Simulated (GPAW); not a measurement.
**1T-CaBr2 monolayer in an electric field**

Wanted: the out-of-plane polarisability of 1T-CaBr2 monolayer.

Main program and level: GPAW 26.7.0; GPAW, PAW setups; layer in a repeated cell with vacuum, relaxation of atoms and in-plane cell, in the first sound run; inputs show where later runs differ.

### Step 1. Set-up

The cell holds 3 atoms: 2 Br and 1 Ca. Cell: a = 4.270 Å, b = 4.270 Å, c = 19.024 Å, α = 90.0°, β = 90.0°, γ = 120.0°. Vacuum lies along c.

### Step 2. Relaxation

Forces are removed first; all later runs use this geometry.

File run.py:

```python
import json
import numpy as np
from ase import Atoms
from ase.filters import FrechetCellFilter
from ase.optimize import BFGS
from gpaw import GPAW, PW

slab = Atoms(
    ['Br', 'Ca', 'Br'],
    positions=[
        [2.13500, 1.23264, 8.00000],
        [0.00000, 0.00000, 9.51196],
        [-0.00000, 2.46529, 11.02393]],
    cell=[[4.27, 0.0, 0.0], [-2.135, 3.69793, 0.0], [0.0, 0.0, 19.0239]],
    pbc=[True, True, True])

slab.calc = GPAW(mode=PW(600), xc='PBE', kpts={'size': (9, 9, 1), 'gamma': True},
                 occupations={'name': 'fermi-dirac', 'width': 0.05}, nbands='160%',
                 convergence={'density': 1e-05}, maxiter=200,
                 symmetry={'tolerance': 1e-3}, txt='slab.txt')
result = {}
# The in-plane cell is free; stress needs a cell that repeats along all three vectors
path = []
opt = BFGS(FrechetCellFilter(slab, mask=[1, 1, 0, 0, 0, 1]), maxstep=0.2)
opt.attach(lambda: path.append((slab.get_potential_energy(), slab.positions.tolist(), slab.get_forces().tolist())))
result['relaxed'] = bool(opt.run(fmax=0.02, steps=45))
result['path'] = path
result['cell'] = slab.cell.tolist()
print('in-plane lattice', slab.cell.cellpar().round(4)[[0, 1, 5]])
energy = slab.get_potential_energy()
fermi = slab.calc.get_fermi_level()
v = slab.calc.get_electrostatic_potential().mean((0, 1)) - fermi
n = slab.calc.get_pseudo_density().mean((0, 1))
L = slab.cell[2, 2]
z = np.arange(len(v)) * L / len(v)
low, high = slab.positions[:, 2].min(), slab.positions[:, 2].max()
below, above = np.interp([low - 5.8, high + 5.8], z, v)
slopes = [np.interp(x, z, np.gradient(v, z)) for x in (low - 5.8, high + 5.8)]
eps = np.array([[slab.calc.get_eigenvalues(k, s) for k in range(len(slab.calc.get_ibz_k_points()))]
                for s in range(slab.calc.get_number_of_spins())]) - fermi
top, bottom = eps[eps < 0].max(), eps[eps > 0].min()
dipole = slab.get_dipole_moment()[2]
print(f'energy {energy:.4f} eV, Fermi level {fermi:.4f} eV, dipole {dipole:.5f} e A')
print(f'potential 5.8 A off the faces, from the Fermi level: lower {below:.4f} eV, upper {above:.4f} eV')
print(f'slope of the potential there: lower {slopes[0]:.5f}, upper {slopes[1]:.5f} eV/A')
print(f'nearest levels on the mesh: {top:.4f} and {bottom:.4f} eV')
print('magnetic moment', round(slab.get_magnetic_moment(), 3))
result.update(energy=energy, fermi=fermi, dipole=dipole, below=below, above=above, slopes=slopes, edges=[top, bottom],
              z=z.tolist(), v=v.tolist(), n=n.tolist(), positions=slab.positions.tolist(),
              forces=slab.get_forces(apply_constraint=False).tolist(), moments=slab.get_magnetic_moments().tolist())
json.dump(result, open('result.json', 'w'))
```

Started as:

```console
$ OMP_NUM_THREADS=1 OPENBLAS_NUM_THREADS=1 python run.py
```

The program printed:

```text
Step          Energy          fmax
BFGS:    0      -11.455410        0.245531
BFGS:    1      -11.458431        0.220768
BFGS:    2      -11.470412        0.032261
BFGS:    3      -11.470486        0.023185
BFGS:    4      -11.470537        0.027782
BFGS:    5      -11.470678        0.033812
BFGS:    6      -11.470840        0.031857
BFGS:    7      -11.470957        0.018142
in-plane lattice [  4.2981   4.2981 120.    ]
energy -11.4710 eV, Fermi level -2.3110 eV, dipole 0.00028 e A
potential 5.8 A off the faces, from the Fermi level: lower 4.9005 eV, upper 4.8997 eV
slope of the potential there: lower 0.00019, upper 0.00017 eV/A
nearest levels on the mesh: -2.7078 and 2.3290 eV
magnetic moment 0.0
```

The job ended after 3.1 min (1 thread of Intel Xeon Platinum 8488C (Sapphire Rapids), shared host; peak memory 0.38 GiB).

This step gave:

* dipole along the normal: 2.78e-4 e·Å
* levels nearest the Fermi level on the mesh: -2.708, 2.329 eV from the Fermi level

Table of electrostatic potential energy of an electron (without an applied field's), less the Fermi level, planar mean by z:

z (Å), electrostatic potential energy of an electron (without an applied field's), less the Fermi level, planar mean (eV) and a bar from the least value:
```
        0       4.90 ##############################
        1       4.90 ##############################
        2       4.90 ##############################
        3       4.90 ##############################
        4       4.90 ##############################
        5       4.90 ##############################
        6       4.83 ##############################
        7       3.09 ##########################
        8      -9.38 
        9      -4.16 ###########
       10      -4.41 ##########
       11      -9.33 
       12       2.96 ##########################
       13       4.82 ##############################
       14       4.90 ##############################
       15       4.90 ##############################
       16       4.90 ##############################
       17       4.90 ##############################
       18       4.90 ##############################
```

Table of pseudo valence density, planar mean by z:

z (Å), pseudo valence density, planar mean (e/Å³) and a bar:
```
        4      0.000 
        5      0.000 
        6      0.004 
        7      0.096 #########
        8      0.252 ########################
        9      0.304 #############################
       10      0.319 ##############################
       11      0.254 ########################
       12      0.102 ##########
       13      0.005 
       14      0.000 
       15      0.000
```

The relaxation lowered the energy of the cell by 0.0155 eV (energies extrapolated to zero smearing; the optimiser's log prints free energies). The largest force left on a free atom is 0.012 eV/Å.

### Step 3. Plane waves, PBE

With the geometry fixed, the planar mean of the potential gives the vacuum level on each side.

This step: GPAW, PAW setups; slab in vacuum (GPAW 26.7.0).

The cell differs from the one that the last finished run ended in (c 19.024 → 19.123 Å).

Edit run.py of step 2 so:

```diff
@@ -3,4 +3,2 @@
 from ase import Atoms
-from ase.filters import FrechetCellFilter
-from ase.optimize import BFGS
 from gpaw import GPAW, PW
@@ -10,21 +8,14 @@
     positions=[
-        [2.13500, 1.23264, 8.00000],
-        [0.00000, 0.00000, 9.51196],
-        [-0.00000, 2.46529, 11.02393]],
-    cell=[[4.27, 0.0, 0.0], [-2.135, 3.69793, 0.0], [0.0, 0.0, 19.0239]],
-    pbc=[True, True, True])
+        [2.14906, 1.24076, 8.00000],
+        [0.00000, -0.00000, 9.56162],
+        [-0.00000, 2.48152, 11.12324]],
+    cell=[[4.29812, -0.0, 0.0], [-2.14906, 3.72228, 0.0], [0.0, 0.0, 19.1232]],
+    pbc=[True, True, False])
 
-slab.calc = GPAW(mode=PW(600), xc='PBE', kpts={'size': (9, 9, 1), 'gamma': True},
+slab.calc = GPAW(mode=PW(400), xc='PBE', kpts={'size': (9, 9, 1), 'gamma': True},
                  occupations={'name': 'fermi-dirac', 'width': 0.05}, nbands='160%',
                  convergence={'density': 1e-05}, maxiter=200,
+                 poissonsolver={'dipolelayer': 'xy'},
                  symmetry={'tolerance': 1e-3}, txt='slab.txt')
 result = {}
-# The in-plane cell is free; stress needs a cell that repeats along all three vectors
-path = []
-opt = BFGS(FrechetCellFilter(slab, mask=[1, 1, 0, 0, 0, 1]), maxstep=0.2)
-opt.attach(lambda: path.append((slab.get_potential_energy(), slab.positions.tolist(), slab.get_forces().tolist())))
-result['relaxed'] = bool(opt.run(fmax=0.02, steps=45))
-result['path'] = path
-result['cell'] = slab.cell.tolist()
-print('in-plane lattice', slab.cell.cellpar().round(4)[[0, 1, 5]])
 energy = slab.get_potential_energy()
```

The program printed:

```text
energy -11.4393 eV, Fermi level -2.4814 eV, dipole 0.00042 e A
potential 5.8 A off the faces, from the Fermi level: lower 5.0597 eV, upper 5.0546 eV
slope of the potential there: lower -0.00001, upper 0.00001 eV/A
nearest levels on the mesh: -2.5508 and 2.4845 eV
magnetic moment 0.0
```

It took 20 s on 1 thread; peak memory 0.21 GiB.

Numbers from this step:

- dipole along the normal: 4.23e-4 e·Å
- levels nearest the Fermi level on the mesh: -2.551, 2.485 eV from the Fermi level
- upper work function: 5.055 eV
- lower work function: 5.060 eV
- upper ionisation energy: 7.605 eV

Electrostatic potential energy of an electron (without an applied field's), less the Fermi level, planar mean against z:

| z (Å) | electrostatic potential energy of an electron (without an applied field's), less the Fermi level, planar mean (eV) |
| --- | --- |
| 0.0 | 5.06 |
| 0.5 | 5.06 |
| 1.0 | 5.06 |
| 1.5 | 5.06 |
| 2.0 | 5.06 |
| 2.5 | 5.06 |
| 3.0 | 5.06 |
| 3.5 | 5.06 |
| 4.0 | 5.06 |
| 4.5 | 5.06 |
| 5.0 | 5.06 |
| 5.5 | 5.05 |
| 6.0 | 5.00 |
| 6.5 | 4.74 |
| 7.0 | 3.52 |
| 7.5 | -1.72 |
| 8.0 | -9.16 |
| 8.5 | -4.21 |
| 9.0 | -3.56 |
| 9.5 | -8.69 |
| 10.0 | -4.81 |
| 10.5 | -3.13 |
| 11.0 | -8.84 |
| 11.5 | -4.00 |
| 12.0 | 2.80 |
| 12.5 | 4.59 |
| 13.0 | 4.96 |
| 13.5 | 5.04 |
| 14.0 | 5.05 |
| 14.5 | 5.05 |
| 15.0 | 5.05 |
| 15.5 | 5.05 |
| 16.0 | 5.05 |
| 16.5 | 5.05 |
| 17.0 | 5.05 |
| 17.5 | 5.05 |
| 18.0 | 5.05 |
| 18.5 | 5.05 |
| 19.0 | 5.06 |

Pseudo valence density, planar mean against z:

z (Å), pseudo valence density, planar mean (e/Å³) and a bar from the least value:
```
     0.00      0.000 
     0.64      0.000 
     1.27      0.000 
     1.91      0.000 
     2.55      0.000 
     3.19      0.000 
     3.82      0.000 
     4.46      0.000 
     5.31      0.000 
     5.95      0.003 
     6.59      0.023 #
     7.22      0.148 #########
     7.86      0.250 ###############
     8.50      0.274 ################
     9.14      0.350 ####################
     9.77      0.513 ##############################
    10.41      0.248 ###############
    11.05      0.251 ###############
    11.69      0.219 #############
    12.32      0.045 ###
    12.96      0.006 
    13.60      0.001 
    14.45      0.000 
    15.09      0.000 
    15.72      0.000 
    16.36      0.000 
    17.00      0.000 
    17.64      0.000 
    18.27      0.000 
    18.91      0.000
```

The layer is gapped, so the Fermi level lies somewhere inside the gap, set by smearing and numerics, and these work functions are no property of the material; the band edges below the vacuum level are. The potential is flat to 6.4e-6 eV/Å where it is read, so the vacuum is wide enough.

### Step 4. Field on

A uniform field along the normal polarises the slab; the atoms stay fixed, so this is the electronic response alone.

Edit run.py of step 3 so:

```diff
@@ -4,2 +4,3 @@
 from gpaw import GPAW, PW
+from gpaw.external import ConstantElectricField
 
@@ -18,2 +19,3 @@
                  poissonsolver={'dipolelayer': 'xy'},
+                 external=ConstantElectricField(-0.2, [0, 0, 1]),
                  symmetry={'tolerance': 1e-3}, txt='slab.txt')
```

The program printed:

```text
energy -11.4467 eV, Fermi level -2.7996 eV, dipole -0.07435 e A
potential 5.8 A off the faces, from the Fermi level: lower 4.9554 eV, upper 5.7964 eV
slope of the potential there: lower -0.00000, upper 0.00001 eV/A
nearest levels on the mesh: -2.2305 and 2.8006 eV
magnetic moment 0.0
```

Run time: 41 s. Hardware: 1 thread; peak memory 0.3 GiB.

This step gave:

* dipole along the normal: -0.07435 e·Å
* levels nearest the Fermi level on the mesh: -2.230, 2.801 eV from the Fermi level
* potential below the slab, the applied field's own ramp left out: 4.955 eV from the Fermi level
* potential above the slab, the applied field's own ramp left out: 5.796 eV from the Fermi level

Table of electrostatic potential energy of an electron (without an applied field's), less the Fermi level, planar mean by z:

z (Å), electrostatic potential energy of an electron (without an applied field's), less the Fermi level, planar mean (eV) and a bar from the least value:
```
      0.0       5.38 #############################
      0.5       4.96 ############################
      1.0       4.96 ############################
      1.5       4.96 ############################
      2.0       4.96 ############################
      2.5       4.96 ############################
      3.0       4.96 ############################
      3.5       4.96 ############################
      4.0       4.96 ############################
      4.5       4.95 ############################
      5.0       4.95 ############################
      5.5       4.94 ############################
      6.0       4.90 ############################
      6.5       4.66 ############################
      7.0       3.46 #########################
      7.5      -1.72 ###############
      8.0      -9.08 
      8.5      -4.05 ##########
      9.0      -3.32 ############
      9.5      -8.38 #
     10.0      -4.43 #########
     10.5      -2.68 #############
     11.0      -8.31 ##
     11.5      -3.39 ###########
     12.0       3.48 #########################
     12.5       5.30 #############################
     13.0       5.69 ##############################
     13.5       5.77 ##############################
     14.0       5.79 ##############################
     14.5       5.80 ##############################
     15.0       5.80 ##############################
     15.5       5.80 ##############################
     16.0       5.80 ##############################
     16.5       5.80 ##############################
     17.0       5.80 ##############################
     17.5       5.80 ##############################
     18.0       5.80 ##############################
     18.5       5.80 ##############################
     19.0       5.53 #############################
```

Force by atom:

| atom | x (eV/Å) | y (eV/Å) | z (eV/Å) | size |
| --- | --- | --- | --- | --- |
| Br1 | 0.000 | 0.000 | 0.065 | 0.065 |
| Ca2 | 0.000 | 0.000 | -0.110 | 0.110 |
| Br3 | 0.000 | 0.000 | 0.045 | 0.045 |

The dipole is now -0.0744 e Å, against 4.2e-4 in the run without a field.

### Step 5. Field on

Edit run.py of step 4 so:

```diff
@@ -19,3 +19,3 @@
                  poissonsolver={'dipolelayer': 'xy'},
-                 external=ConstantElectricField(-0.2, [0, 0, 1]),
+                 external=ConstantElectricField(-0.1, [0, 0, 1]),
                  symmetry={'tolerance': 1e-3}, txt='slab.txt')
```

The program printed:

```text
energy -11.4412 eV, Fermi level -2.8113 eV, dipole -0.03717 e A
potential 5.8 A off the faces, from the Fermi level: lower 5.1769 eV, upper 5.5973 eV
slope of the potential there: lower -0.00000, upper 0.00001 eV/A
nearest levels on the mesh: -2.2204 and 2.8139 eV
magnetic moment 0.0
```

Wall time 42 s (1 thread); peak memory 0.29 GiB.

Numbers from this step:

| Quantity | Value |
| --- | --- |
| dipole along the normal | -0.03717 e·Å |
| levels nearest the Fermi level on the mesh | -2.220, 2.814 eV from the Fermi level |
| potential below the slab, the applied field's own ramp left out | 5.177 eV from the Fermi level |
| potential above the slab, the applied field's own ramp left out | 5.597 eV from the Fermi level |

The electrostatic potential energy of an electron (without an applied field's), less the Fermi level, planar mean by z:

z (Å), electrostatic potential energy of an electron (without an applied field's), less the Fermi level, planar mean (eV) and a bar from the least value:
```
        0       5.39 ##############################
        1       5.18 #############################
        2       5.18 #############################
        3       5.18 #############################
        4       5.18 #############################
        5       5.17 #############################
        6       5.12 #############################
        7       3.66 ##########################
        8      -8.95 
        9      -3.27 ############
       10      -4.45 #########
       11      -8.40 #
       12       3.31 #########################
       13       5.50 ##############################
       14       5.59 ##############################
       15       5.60 ##############################
       16       5.60 ##############################
       17       5.60 ##############################
       18       5.60 ##############################
       19       5.46 ##############################
```

Force by atom:

| atom | x (eV/Å) | y (eV/Å) | z (eV/Å) | size |
| --- | --- | --- | --- | --- |
| Br1 | 0.0000 | 0.0000 | 0.0380 | 0.0380 |
| Ca2 | 0.0000 | 0.0000 | -0.0549 | 0.0549 |
| Br3 | 0.0000 | 0.0000 | 0.0168 | 0.0168 |

The dipole is now -0.0372 e Å, against 4.2e-4 in the run without a field.

### Step 6. Field on

Edit run.py of step 5 so:

```diff
@@ -19,3 +19,3 @@
                  poissonsolver={'dipolelayer': 'xy'},
-                 external=ConstantElectricField(-0.1, [0, 0, 1]),
+                 external=ConstantElectricField(-0.05, [0, 0, 1]),
                  symmetry={'tolerance': 1e-3}, txt='slab.txt')
```

The program printed:

```text
energy -11.4398 eV, Fermi level -2.8128 eV, dipole -0.01859 e A
potential 5.8 A off the faces, from the Fermi level: lower 5.2834 eV, upper 5.4937 eV
slope of the potential there: lower -0.00000, upper 0.00001 eV/A
nearest levels on the mesh: -2.2193 and 2.8158 eV
magnetic moment 0.0
```

The job ended after 42 s (1 thread; peak memory 0.3 GiB).

### Step 7. In a field

Edit run.py of step 6 so:

```diff
@@ -19,3 +19,3 @@
                  poissonsolver={'dipolelayer': 'xy'},
-                 external=ConstantElectricField(-0.05, [0, 0, 1]),
+                 external=ConstantElectricField(0.05, [0, 0, 1]),
                  symmetry={'tolerance': 1e-3}, txt='slab.txt')
```

The program printed:

```text
energy -11.4398 eV, Fermi level -2.8133 eV, dipole 0.01859 e A
potential 5.8 A off the faces, from the Fermi level: lower 5.4941 eV, upper 5.2839 eV
slope of the potential there: lower -0.00001, upper 0.00000 eV/A
nearest levels on the mesh: -2.2188 and 2.8162 eV
magnetic moment 0.0
```

Wall time 42 s (1 thread); peak memory 0.3 GiB.

Table of electrostatic potential energy of an electron (without an applied field's), less the Fermi level, planar mean by z:

| z (Å) | electrostatic potential energy of an electron (without an applied field's), less the Fermi level, planar mean (eV) |
| --- | --- |
| 0.0 | 5.39 |
| 0.5 | 5.49 |
| 1.0 | 5.49 |
| 1.5 | 5.49 |
| 2.0 | 5.49 |
| 2.5 | 5.49 |
| 3.0 | 5.49 |
| 3.5 | 5.49 |
| 4.0 | 5.49 |
| 4.5 | 5.49 |
| 5.0 | 5.49 |
| 5.5 | 5.48 |
| 6.0 | 5.43 |
| 6.5 | 5.17 |
| 7.0 | 3.94 |
| 7.5 | -1.32 |
| 8.0 | -8.77 |
| 8.5 | -3.84 |
| 9.0 | -3.21 |
| 9.5 | -8.36 |
| 10.0 | -4.49 |
| 10.5 | -2.83 |
| 11.0 | -8.56 |
| 11.5 | -3.74 |
| 12.0 | 3.04 |
| 12.5 | 4.82 |
| 13.0 | 5.19 |
| 13.5 | 5.27 |
| 14.0 | 5.28 |
| 14.5 | 5.28 |
| 15.0 | 5.28 |
| 15.5 | 5.28 |
| 16.0 | 5.28 |
| 16.5 | 5.28 |
| 17.0 | 5.28 |
| 17.5 | 5.28 |
| 18.0 | 5.28 |
| 18.5 | 5.28 |
| 19.0 | 5.35 |

### Step 8. In a field

Edit run.py of step 7 so:

```diff
@@ -19,3 +19,3 @@
                  poissonsolver={'dipolelayer': 'xy'},
-                 external=ConstantElectricField(0.05, [0, 0, 1]),
+                 external=ConstantElectricField(0.1, [0, 0, 1]),
                  symmetry={'tolerance': 1e-3}, txt='slab.txt')
```

The program printed:

```text
energy -11.4412 eV, Fermi level -2.8121 eV, dipole 0.03717 e A
potential 5.8 A off the faces, from the Fermi level: lower 5.5982 eV, upper 5.1778 eV
slope of the potential there: lower -0.00001, upper 0.00000 eV/A
nearest levels on the mesh: -2.2195 and 2.8147 eV
magnetic moment 0.0
```

Elapsed: 42 s, on 1 thread; peak memory 0.3 GiB.

The dipole is now 0.0372 e Å, against 4.2e-4 in the run without a field.

(Continued in part 2 of 2.)

[Logs are printed without paths, hosts, clocks, repeated set-up lines and the standing remarks that a program may print on its own settings, such as how far it seeks lower states.]

[Hosts, paths, dates, database ids (printed as entryN), source tags and the programs' standing remarks are cut or masked in the printed files.]
